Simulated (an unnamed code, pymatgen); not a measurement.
**MgBe3S4: calculated diffraction lines**

```cif
data_sample
_cell_length_a 5.09270
_cell_length_b 5.09270
_cell_length_c 5.09270
_cell_angle_alpha 90.0000
_cell_angle_beta 90.0000
_cell_angle_gamma 90.0000
_space_group_name_H-M_alt 'P-43m'
_space_group_IT_number 215
loop_
_space_group_symop_operation_xyz
  'x,y,z'
  'y,-x,-z'
  '-x,-y,z'
  '-y,x,-z'
  'x,-y,-z'
  'y,x,z'
  '-x,y,-z'
  '-y,-x,z'
  'z,x,y'
  '-z,y,-x'
  'z,-x,-y'
  '-z,-y,x'
  '-z,x,-y'
  'z,y,x'
  '-z,-x,y'
  'z,-y,-x'
  'y,z,x'
  '-x,-z,y'
  '-y,z,-x'
  'x,-z,-y'
  '-y,-z,x'
  'x,z,y'
  'y,-z,-x'
  '-x,z,-y'
loop_
_atom_site_label
_atom_site_type_symbol
_atom_site_fract_x
_atom_site_fract_y
_atom_site_fract_z
_atom_site_occupancy
  S1 S 0.23150 0.23150 0.23150 1
  Mg1 Mg 0.500000 0.500000 0.500000 1
  Be1 Be 0.500000 0.000000 0.000000 1
```

A made-up structure: cell and coordinates come from a PBE relaxation of a made-up starting structure.

Give the powder pattern for X-rays of λ = 0.3028 Å, 2θ from 0° to 17° (lines of intensity 0.1 or more; no thermal factor).

| 2θ (°) | d (Å) | I | hkl |
| --- | --- | --- | --- |
| 4.819 | 3.6011 | 5.6 | 110 |
| 5.903 | 2.9403 | 100.0 | 111 |
| 6.817 | 2.5463 | 18.7 | 200 |
| 7.623 | 2.2775 | 9.3 | 210 |
| 8.352 | 2.0791 | 7.2 | 211 |
| 9.647 | 1.8005 | 53.6 | 220 |
| 10.234 | 1.6976 | 3.6 | 300, 221 |
| 10.789 | 1.6105 | 0.7 | 310 |
| 11.317 | 1.5355 | 38.9 | 311 |
| 11.822 | 1.4701 | 3.8 | 222 |
| 12.307 | 1.4125 | 0.9 | 320 |
| 12.773 | 1.3611 | 4.6 | 321 |
| 13.659 | 1.2732 | 8.7 | 400 |
| 14.081 | 1.2352 | 4.7 | 322, 410 |
| 14.492 | 1.2004 | 4.8 | 411, 330 |
| 14.891 | 1.1683 | 15.3 | 331 |
| 15.280 | 1.1388 | 4.6 | 420 |
| 15.660 | 1.1113 | 2.1 | 421 |
| 16.031 | 1.0858 | 0.6 | 332 |
| 16.749 | 1.0395 | 17.0 | 422 |

The strongest lines are 111 at 5.90°, 220 at 9.65° and 311 at 11.32°. These are simulated lines (pymatgen; kinematic powder X-ray diffraction, neutral independent atoms without anomalous dispersion, Lorentz-polarisation factor of an unpolarised beam without monochromator).

Intensity goes as |F|² × multiplicity × Lorentz-polarisation factor, with F = Σ f exp(−B s²) × Σ exp 2πi(hx + ky + lz) over the elements, s = sin θ/λ (f in electrons):

| hkl | s (Å⁻¹) | S: f·T × phase sum | Mg: f·T × phase sum | Be: f·T × phase sum | abs F | m | LP | I |
| --- | --- | --- | --- | --- | --- | --- | --- | --- |
| 111 | 0.170 | 11.96 × (0.01-3.92i) | 9.18 × (-1.00) | 2.28 × (-3.00) | 49.5 | 8 | 751.4 | 100.0 |
| 320 | 0.354 | 8.30 × (1.33) | 6.80 × (-1.00) | 1.60 × (1.00) | 5.8 | 24 | 171.1 | 1.0 |
| 211 | 0.240 | 10.14 × (-0.05-0.91i) | 8.18 × (1.00) | 1.86 × (-1.00) | 10.9 | 24 | 374.2 | 7.2 |

For 111, |F| is 78 % of what all atoms in phase would give; for 320 it is 13 %.

Give the powder pattern for neutrons of λ = 2.0775 Å, 2θ from 5° to 90° (lines of intensity 0.1 or more; no thermal factor).

| 2θ (°) | d (Å) | I | hkl |
| --- | --- | --- | --- |
| 23.538 | 5.0927 | 3.0 | 100 |
| 33.531 | 3.6011 | 1.1 | 110 |
| 41.377 | 2.9403 | 94.3 | 111 |
| 48.151 | 2.5463 | 17.9 | 200 |
| 54.270 | 2.2775 | 0.2 | 210 |
| 59.950 | 2.0791 | 2.1 | 211 |
| 70.467 | 1.8005 | 100.0 | 220 |
| 75.455 | 1.6976 | 1.7 | 221, 300 |
| 80.332 | 1.6105 | 0.9 | 310 |
| 85.139 | 1.5355 | 97.1 | 311 |
| 89.913 | 1.4701 | 10.9 | 222 |

The strongest lines are 220 at 70.47°, 311 at 85.14° and 111 at 41.38°. These are simulated lines (pymatgen; kinematic powder neutron diffraction, constant wavelength, bound coherent scattering lengths of natural elements, Lorentz factor 1/(sin² θ cos θ), nuclear scattering alone).

Scattering powers: S Z = 16, b = 2.847 fm, Mg Z = 12, b = 5.375 fm and Be Z = 4, b = 7.79 fm.

What the underlying runs cost (MgBe3S4), all on 4 threads of AMD EPYC 9B45 (Zen 5), shared host:

| program | run | level | atoms | k-mesh | cutoff | wall time |
| --- | --- | --- | --- | --- | --- | --- |
| pymatgen | X-ray powder pattern | – | – | – | – | 0.82 s |
| pymatgen | neutron powder pattern | – | – | – | – | 0.82 s |
| unnamed code | cell relaxation | PBE | 8 | 5×5×5 | 420 eV | 1.2 s |

[Logs are printed without paths, hosts, clocks, repeated set-up lines and the standing remarks that a program may print on its own settings, such as how far it seeks lower states.]

[A formula made up here can match a known compound.]
